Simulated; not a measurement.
**Au(100) / 1 layer MgO / Au(100) under bias**

How much leaks through the barrier in Au(100) / 1 layer MgO / Au(100)?

Calculated with an electronic-structure code; plane-wave DFT, PBE+D3(BJ), PAW files; relaxation of a short slab with its lowest layers held; PAW set soft_1, in the first sound run; inputs show where later runs differ.

**1. The structure**

The cell holds 10 atoms: 8 Au, 1 O and 1 Mg. Cell: a = 2.884 Å, b = 2.884 Å, c = 33.035 Å, α = 90.0°, β = 90.0°, γ = 90.0°. It derives from MgO and Au. Vacuum lies along c.

**2. Relaxation of a short slab**

The distances at the junction aren't known in advance. A short slab of four layers a side finds them cheaply; its lowest layers are held. D3(BJ) dispersion is added in case the barrier binds weakly; it also acts between the metal's atoms, where it tends to overbind.

Input file input.yaml:

```yaml
crystal:
  lattice:
    - [2.8837582304, 0.0, 0.0]
    - [0.0, 2.8837582304, 0.0]
    - [0.0, 0.0, 33.03475]
  atoms:
    - { symbol: Au, position: [0.5, 0.5, 0.1816269232] }
    - { symbol: Au, position: [0.0, 0.0, 0.2433535898] }
    - { symbol: Au, position: [0.5, 0.5, 0.3050802564] }
    - { symbol: Au, position: [0.0, 0.0, 0.366806923] }
    - { symbol: O, position: [0.0, 0.0, 0.4545932692] }
    - { symbol: Mg, position: [0.5, 0.5, 0.4545932692] }
    - { symbol: Au, position: [0.0, 0.0, 0.5423796154] }
    - { symbol: Au, position: [0.5, 0.5, 0.604106282] }
    - { symbol: Au, position: [0.0, 0.0, 0.6658329486] }
    - { symbol: Au, position: [0.5, 0.5, 0.7275596153] }
kpoints:
  mp_grid: { grid: [9, 9, 1] }
hamiltonian:
  xc: pbe
  dispersion: d3bj
  pseudopotentials: { kind: paw, paw: { folder: soft_1 } }
scf:
  occupations: { method: fermi_dirac, width: 0.1 }
relax:
  f_tol: 0.03
  max_steps: 80
  constraints: [{ sites: [0, 1] }]
output:
  write_potential: true
  write_density: true
  volumetric_format: npy
```

On the command line:

```bash
$ dft run input.yaml --threads 4 --pin off --max-ram 15360MiB --backend cpu --events-out ev --progress --plain --runs-dir out
```

Numbers of over 12 decimals in the logs are rounded to 6 here.

What it wrote:

```text
Warning: crystal.symmetry: narrowed to the stabiliser of the relax constraints — unitary ops 16 → 8; lowered at sites 0, 1, 8, 9 (the operations that carried what is held of a site onto what its image site leaves free; the constrained walk keeps no symmetry that its constraints do not admit)
Engine: dft, aarch64-unknown-linux-gnu
Pseudopotentials: kind: paw
Pseudopotential: Au, paw, valence charge 19, recommended cutoff 420 eV (normal), soft_1/Au.paw
Pseudopotential: O, paw, valence charge 6, recommended cutoff 420 eV (normal), soft_1/O.paw
Pseudopotential: Mg, paw, valence charge 10, recommended cutoff 420 eV (normal), soft_1/Mg.paw
Functional definition: PBE
  parameter kappa = 0.804
  parameter beta = 0.066725
  exchange = pbe_x(kappa = kappa, mu = beta*pi^2/3)
  correlation = pbe_c(beta = beta)
Crystal: 10 atoms, lattice volume = 274.719 Å³
Basis set: ecut = 420 eV, 5339 PW (Γ), exchange–correlation on 40×40×450 points (8 copies of the dense FFT grid, shifted against one another)
Bands: 101, of which v1, the nominal top of the filled ones, is band 84 counted from 1 (83 counted from 0)
Symmetry: 8 space group operations
k-points: 15 of 81
Non-local potential: Au, projectors of the file, l = 0: 3, l = 1: 2, l = 2: 2, l = 3: 1
Non-local potential: O, projectors of the file, l = 0: 2, l = 1: 2, l = 2: 1
Non-local potential: Mg, projectors of the file, l = 0: 3, l = 1: 2, l = 2: 1
PAW form: soft (Blöchl's): semilocal exchange-correlation on the pseudo side does not see the compensation charge
PAW one-centre angular grid: Au, 590 points (default); XC on 64 Gauss nodes
PAW one-centre angular grid: O, 110 points (default); XC on 64 Gauss nodes
PAW one-centre angular grid: Mg, 110 points (default); XC on 64 Gauss nodes
Initial density: superposition of atomic densities (neutral atoms: chi_scale 0, normalization atom)
Initial wavefunctions: pseudopotential atomic-orbital guess
Functional: x = pbe(κ = 0.804, μ = 0.219515), c = pbe(β = 0.066725)
SCF iter   1: F=—  HF=-107711.756737 eV  |F-HF|=—  |Δ(HF+E_count)|=         —  Δρ=7.52e-2  dr2=2.69e1  ethr=3.10e-3  ⟨swp⟩=6.6  Hψ=5995  notcnv=0  defer=44
preconditioner: auto → LDOS  [metal: Δε(μ)=0.084 eV  Ē_g=9.232 eV  σ=0.100 eV  W_gap=0.21  n_scr=78 (ndim 8)  ℏωp=22.0 eV  f_vac=0.365  D(μ)=3.70/eV (n_scr^D=16)  β→1.0]
SCF iter   2: F=—  HF=-107709.555035 eV  |F-HF|=—  |Δ(HF+E_count)|=    2.20e0  Δρ=7.34e-2  dr2=1.41e1  ethr=3.10e-3  ⟨swp⟩=3.9  Hψ=3579  notcnv=0  defer=105
SCF iter   3: F=—  HF=-107706.594353 eV  |F-HF|=—  |Δ(HF+E_count)|=    2.96e0  Δρ=1.42e-2  dr2=1.26e0  ethr=3.10e-3  ⟨swp⟩=3.3  Hψ=3164  notcnv=0  defer=96
SCF iter   4: F=—  HF=-107706.396020 eV  |F-HF|=—  |Δ(HF+E_count)|=   1.98e-1  Δρ=4.59e-3  dr2=1.02e-1  ethr=7.48e-4  ⟨swp⟩=2.0  Hψ=2286  notcnv=0  defer=109
SCF iter   5: F=—  HF=-107706.376750 eV  |F-HF|=—  |Δ(HF+E_count)|=   1.93e-2  Δρ=1.29e-3  dr2=5.64e-3  ethr=6.05e-5  ⟨swp⟩=2.0  Hψ=2259  notcnv=0  defer=109
SCF iter   6: F=—  HF=-107706.375657 eV  |F-HF|=—  |Δ(HF+E_count)|=   1.09e-3  Δρ=3.57e-4  dr2=4.19e-4  ethr=3.36e-6  ⟨swp⟩=2.2  Hψ=2350  notcnv=0  defer=107
SCF iter   7: F=—  HF=-107706.375761 eV  |F-HF|=—  |Δ(HF+E_count)|=   1.04e-4  Δρ=1.33e-4  dr2=8.33e-5  ethr=2.49e-7  ⟨swp⟩=2.2  Hψ=2136  notcnv=0  defer=107
SCF iter   8: F=-107706.375782 eV  HF=-107706.375786 eV  |F-HF|=4.61e-6  |Δ(HF+E_count)|=   2.55e-5  Δρ=3.88e-5  dr2=9.30e-6  ethr=1.34e-8  ⟨swp⟩=12.7  Hψ=14495  notcnv=0
SCF 1 converged in 8 iterations: F = -107706.375782 eV  dr2 = 9.30e-6
  greatest PAW one-centre occupation: 1.000 electrons in one spin orbital (limit 2), on the Au atom at site 3 (counted from 0), in its partial waves of l = 0
relax step   1: F+E_penalty+E_count = -107706.37578181 eV  Δ(F+E_penalty+E_count) = +0.000e0 eV  max|allowed force component| = 4.817e-1 eV/Å  Δτ_max = 0.0000 Å  (8 SCF iters, dr2 threshold 2.25e-5 eV, accepted)
Initial density: handed on by an earlier stage of this run
Initial wavefunctions: those handed on with the density
iter 1 solved again at ethr=2.02e-4 eV; its pass at ethr=3.10e-3 eV (dr2=3.40e-1 eV) is discarded
SCF iter   1: F=—  HF=-107706.515874 eV  |F-HF|=—  |Δ(HF+E_count)|=         —  Δρ=6.88e-3  dr2=3.38e-1  ethr=2.02e-4  ⟨swp⟩=1.2  Hψ=5789  notcnv=0  defer=86
preconditioner: auto → LDOS  [metal: Δε(μ)=0.099 eV  Ē_g=9.489 eV  σ=0.100 eV  W_gap=0.24  n_scr=78 (ndim 8)  ℏωp=22.0 eV  f_vac=0.362  D(μ)=2.12/eV (n_scr^D=12)  β→1.0]
SCF iter   2: F=—  HF=-107706.513474 eV  |F-HF|=—  |Δ(HF+E_count)|=   2.40e-3  Δρ=4.79e-3  dr2=2.35e-1  ethr=2.01e-4  ⟨swp⟩=2.0  Hψ=2494  notcnv=0  defer=86
SCF iter   3: F=—  HF=-107706.475323 eV  |F-HF|=—  |Δ(HF+E_count)|=   3.82e-2  Δρ=1.36e-3  dr2=8.52e-3  ethr=1.40e-4  ⟨swp⟩=2.0  Hψ=2548  notcnv=0  defer=104
SCF iter   4: F=—  HF=-107706.472913 eV  |F-HF|=—  |Δ(HF+E_count)|=   2.41e-3  Δρ=3.48e-4  dr2=3.99e-4  ethr=5.07e-6  ⟨swp⟩=3.1  Hψ=2694  notcnv=0  defer=104
SCF iter   5: F=—  HF=-107706.472889 eV  |F-HF|=—  |Δ(HF+E_count)|=   2.34e-5  Δρ=8.37e-5  dr2=3.36e-5  ethr=2.38e-7  ⟨swp⟩=2.3  Hψ=2213  notcnv=0  defer=104
SCF iter   6: F=-107706.472891 eV  HF=-107706.472894 eV  |F-HF|=2.50e-6  |Δ(HF+E_count)|=   4.12e-6  Δρ=2.76e-5  dr2=4.34e-6  ethr=8.63e-9  ⟨swp⟩=12.1  Hψ=14361  notcnv=0
SCF 2 converged in 6 iterations: F = -107706.472891 eV  dr2 = 4.34e-6
  greatest PAW one-centre occupation: 1.000 electrons in one spin orbital (limit 2), on the Au atom at site 2 (counted from 0), in its partial waves of l = 0
relax step   2: F+E_penalty+E_count = -107706.47289101 eV  Δ(F+E_penalty+E_count) = -9.711e-2 eV  max|allowed force component| = 1.316e-1 eV/Å  Δτ_max = 0.1946 Å  (6 SCF iters, dr2 threshold 1.45e-5 eV, accepted)
SCF iter   1: F=—  HF=-107706.565954 eV  |F-HF|=—  |Δ(HF+E_count)|=         —  Δρ=7.85e-3  dr2=2.59e-1  ethr=2.64e-3  ⟨swp⟩=5.5  Hψ=4169  notcnv=0  defer=79
preconditioner: auto → LDOS  [metal: Δε(μ)=0.120 eV  Ē_g=9.518 eV  σ=0.100 eV  W_gap=0.28  n_scr=78 (ndim 8)  ℏωp=22.0 eV  f_vac=0.367  D(μ)=2.13/eV (n_scr^D=12)  β→1.0]
SCF iter   2: F=—  HF=-107706.568959 eV  |F-HF|=—  |Δ(HF+E_count)|=   3.01e-3  Δρ=6.22e-3  dr2=2.48e-1  ethr=1.54e-4  ⟨swp⟩=2.4  Hψ=3047  notcnv=0  defer=109
SCF iter   3: F=—  HF=-107706.514316 eV  |F-HF|=—  |Δ(HF+E_count)|=   5.46e-2  Δρ=1.37e-3  dr2=7.19e-3  ethr=1.48e-4  ⟨swp⟩=2.1  Hψ=2368  notcnv=0  defer=109
SCF iter   4: F=—  HF=-107706.512564 eV  |F-HF|=—  |Δ(HF+E_count)|=   1.75e-3  Δρ=3.75e-4  dr2=5.87e-4  ethr=4.28e-6  ⟨swp⟩=3.0  Hψ=2749  notcnv=0  defer=109
SCF iter   5: F=—  HF=-107706.512144 eV  |F-HF|=—  |Δ(HF+E_count)|=   4.20e-4  Δρ=1.17e-4  dr2=4.89e-5  ethr=3.49e-7  ⟨swp⟩=2.1  Hψ=2216  notcnv=0  defer=108
SCF iter   6: F=—  HF=-107706.512137 eV  |F-HF|=—  |Δ(HF+E_count)|=   6.96e-6  Δρ=2.83e-5  dr2=3.19e-6  ethr=2.91e-8  ⟨swp⟩=2.0  Hψ=2242  notcnv=0  defer=108
SCF iter   7: F=-107706.512138 eV  HF=-107706.512138 eV  |F-HF|=6.44e-8  |Δ(HF+E_count)|=   4.39e-7  Δρ=7.38e-6  dr2=1.58e-7  ethr=6.44e-10  ⟨swp⟩=11.5  Hψ=11965  notcnv=0
SCF 3 converged in 7 iterations: F = -107706.512138 eV  dr2 = 1.58e-7
relax step   3: F+E_penalty+E_count = -107706.51213786 eV  Δ(F+E_penalty+E_count) = -3.925e-2 eV  max|allowed force component| = 5.263e-2 eV/Å  Δτ_max = 0.1947 Å  (7 SCF iters, dr2 threshold 1.08e-6 eV, accepted)
[...]
relax step   4: F+E_penalty+E_count = -107706.53607913 eV  Δ(F+E_penalty+E_count) = -2.394e-2 eV  max|allowed force component| = 2.514e-2 eV/Å  Δτ_max = 0.1954 Å  (8 SCF iters, accepted)
SCF iter   1: F=—  HF=-107706.591584 eV  |F-HF|=—  |Δ(HF+E_count)|=         —  Δρ=7.83e-3  dr2=2.02e-1  ethr=1.19e-3  ⟨swp⟩=6.3  Hψ=4336  notcnv=0  defer=98
preconditioner: auto → LDOS  [metal: Δε(μ)=0.120 eV  Ē_g=9.610 eV  σ=0.100 eV  W_gap=0.28  n_scr=78 (ndim 8)  ℏωp=22.0 eV  f_vac=0.377  D(μ)=2.24/eV (n_scr^D=12)  β→1.0]
SCF iter   2: F=—  HF=-107706.600873 eV  |F-HF|=—  |Δ(HF+E_count)|=   9.29e-3  Δρ=6.12e-3  dr2=2.34e-1  ethr=1.20e-4  ⟨swp⟩=2.2  Hψ=2937  notcnv=0  defer=108
SCF iter   3: F=—  HF=-107706.542969 eV  |F-HF|=—  |Δ(HF+E_count)|=   5.79e-2  Δρ=1.20e-3  dr2=6.12e-3  ethr=1.20e-4  ⟨swp⟩=2.0  Hψ=2334  notcnv=0  defer=108
SCF iter   4: F=—  HF=-107706.541675 eV  |F-HF|=—  |Δ(HF+E_count)|=   1.29e-3  Δρ=3.76e-4  dr2=5.65e-4  ethr=3.64e-6  ⟨swp⟩=3.0  Hψ=2841  notcnv=0  defer=108
SCF iter   5: F=—  HF=-107706.541602 eV  |F-HF|=—  |Δ(HF+E_count)|=   7.33e-5  Δρ=1.20e-4  dr2=5.42e-5  ethr=3.36e-7  ⟨swp⟩=2.1  Hψ=2112  notcnv=0  defer=108
SCF iter   6: F=—  HF=-107706.541219 eV  |F-HF|=—  |Δ(HF+E_count)|=   3.83e-4  Δρ=2.76e-5  dr2=3.24e-6  ethr=3.23e-8  ⟨swp⟩=2.0  Hψ=2253  notcnv=0  defer=109
SCF iter   7: F=—  HF=-107706.541219 eV  |F-HF|=—  |Δ(HF+E_count)|=   3.94e-7  Δρ=8.55e-6  dr2=2.43e-7  ethr=1.93e-9  ⟨swp⟩=2.5  Hψ=2235  notcnv=0  defer=109
SCF iter   8: F=-107706.541220 eV  HF=-107706.541220 eV  |F-HF|=7.54e-9  |Δ(HF+E_count)|=   9.67e-8  Δρ=2.31e-6  dr2=1.83e-8  ethr=5.95e-11  ⟨swp⟩=10.9  Hψ=10933  notcnv=0
SCF 5 converged in 8 iterations: F = -107706.541220 eV  dr2 = 1.83e-8
relax step   5: F+E_penalty+E_count = -107706.54121953 eV  Δ(F+E_penalty+E_count) = -5.140e-3 eV  max|allowed force component| = 1.146e-2 eV/Å  Δτ_max = 0.1450 Å  (8 SCF iters, accepted)
NSCF: frozen V_eff on 15 k-points
the band table was solved once a step of the walk had ended and its energy, with any forces and stress, was formed, with the checks that follow a solve (8145 applications of the Hamiltonian). They found nothing against the state; the energy, forces and stress were not computed again (output.eigenvalues in the input reference)
WARN: The output density's exchange-correlation potential varies sharply where the density is thin. Do not read a vacuum level from v_tot or v_xc, or from such a field of the output density. On a cell that repeats whose density bears no net charge and no dipole along the vacuum's axis use v_es (v_loc + v_h of the components); under efield.dipole_correction with no amplitude use v_es + v_field, which holds any externa [...]
SCF converged after 8 iterations
Free energy (F): -107706.541220 eV
Harris-Foulkes:  -107706.541220 eV  (|F-HF|=7.54e-9)
Internal energy: -107706.466684 eV  (E = F + TS)
E sigma→0 (E₀):  -107706.503952 eV
Entropy (-TS):   -0.074536 eV (-7.454 meV/atom)
Fermi energy:    8.622762 eV
--- Per-component energies (eV) ---
  E_band       = -3748.403273
  E_kinetic    = 4864.361170
  E_local      = -272868.462953  (includes V_loc(G=0)·N_el)
  E_nonlocal   = 1032.140013
  E_hartree    = 134348.778320
  E_xc         = -1819.482783
  E_vxc        = -2215.641608  (∫ρ·V_xc dr)
  E_paw        = -78317.691833  (= ΣΔE_a)
  E_vpaw       = -3258.368100  (= ΣTr[D̂ρ^β])
  E_aug_tail   = 0.014248  (compensation charges beyond the density's cutoff)
  E_ewald      = 105058.751751
  E_disp       = -4.874618  (pairwise vdW)
  E_smearing   = -0.074536  (= −TS)
  E_closure    = -0.000000  (closes the sum)
  Σ components = -107706.541220   (vs F -107706.541220, Δ=0.00e0)
--- Forces (eV/Å), atoms counted from 1 ---
  atom   1  Au    -0.00000000     0.00000000    -0.13388106
  atom   2  Au     0.00000000     0.00000000     0.13007516
  atom   3  Au     0.00000000     0.00000000    -0.00604492
  atom   4  Au    -0.00000000     0.00000000    -0.00357727
  atom   5  O      0.00000000     0.00000000    -0.00235738
  atom   6  Mg    -0.00000000     0.00000000     0.01146184
  atom   7  Au    -0.00000000     0.00000000    -0.00159535
  atom   8  Au    -0.00000000     0.00000000     0.00485376
  atom   9  Au     0.00000000     0.00000000    -0.00064101
  atom  10  Au    -0.00000000     0.00000000     0.00166415
  max |Σ_I F_I| component: 4.21e-5 eV/Å
--- Band table (eV; the first three rows and the last of 15) ---
  k-point 0: bands = [... 80 lower, 6.8510, 6.8663, 6.9043, 6.9043, 6.9366, 6.9366, 7.7871, 9.0092, ... 13 higher]
  k-point 1: bands = [... 80 lower, 6.7260, 6.7353, 6.7368, 6.9578, 6.9751, 7.2508, 8.3936, 9.4902, ... 13 higher]
  k-point 2: bands = [... 80 lower, 6.7009, 6.7498, 6.9091, 6.9127, 7.1603, 7.9497, 9.4707, 10.3329, ... 13 higher]
  k-point 14: bands = [... 80 lower, 9.8083, 9.8828, 11.2514, 11.3796, 11.6465, 11.6801, 13.0600, 13.1422, ... 13 higher]
--- Relaxed structure (5 steps of the walk, 5 accepted, 0 SCFs on fresh bases) ---
  F+E_penalty+E_count = -107706.54121953 eV   max|allowed force component| = 1.146e-2 eV/Å
  atoms:
    - { symbol: Au, position: [0.500000, 0.500000, 0.181627] }
    - { symbol: Au, position: [0.0, 0.0, 0.24335358981] }
    - { symbol: Au, position: [0.500000, 0.500000, 0.306298] }
    - { symbol: Au, position: [0, 0.0, 0.368885] }
    - { symbol: O, position: [0, 0.0, 0.446599] }
    - { symbol: Mg, position: [0.500000, 0.500000, 0.446482] }
    - { symbol: Au, position: [0, 0.0, 0.524377] }
    - { symbol: Au, position: [0.500000, 0.500000, 0.586988] }
    - { symbol: Au, position: [0, 0.0, 0.649919] }
    - { symbol: Au, position: [0.500000, 0.500000, 0.712575] }
```

Run time: 64 s. Hardware: 4 threads of Arm Neoverse V1, shared host; peak memory 0.98 GiB; 4.1 min of CPU time.

The steps of the relaxation:

```csv
step,energy less that of the first step (eV),largest force component (eV/Å)
1,0.0000,0.4817
2,-0.0971,0.1316
3,-0.1364,0.0526
4,-0.1603,0.0251
5,-0.1654,0.0115
```

The atoms that moved most (Å):

```csv
atom,dx,dy,dz,length
Au7,0.000,0.000,-0.595,0.595
Au8,0.000,0.000,-0.566,0.566
Au9,0.000,0.000,-0.526,0.526
Au10,0.000,0.000,-0.495,0.495
Mg6,0.000,0.000,-0.268,0.268
O5,0.000,0.000,-0.264,0.264
Au4,0.000,0.000,0.069,0.069
Au3,0.000,0.000,0.040,0.040
```

Numbers from this step:

```yaml
free_energy: -107706.5412 eV
energy_at_zero_smearing: -107706.5040 eV
fermi_energy: 8.623 eV
```

The largest force component on a free atom ends at 0.011 eV/Å, under the tolerance of 0.03, after 5 steps.

(Continued in part 2 of 2.)

[Logs are printed without paths, hosts, clocks, repeated set-up lines and the standing remarks that a program may print on its own settings, such as how far it seeks lower states.]

[Hosts, paths, dates, database ids (printed as entryN), source tags and the programs' standing remarks are cut or masked in the printed files.]
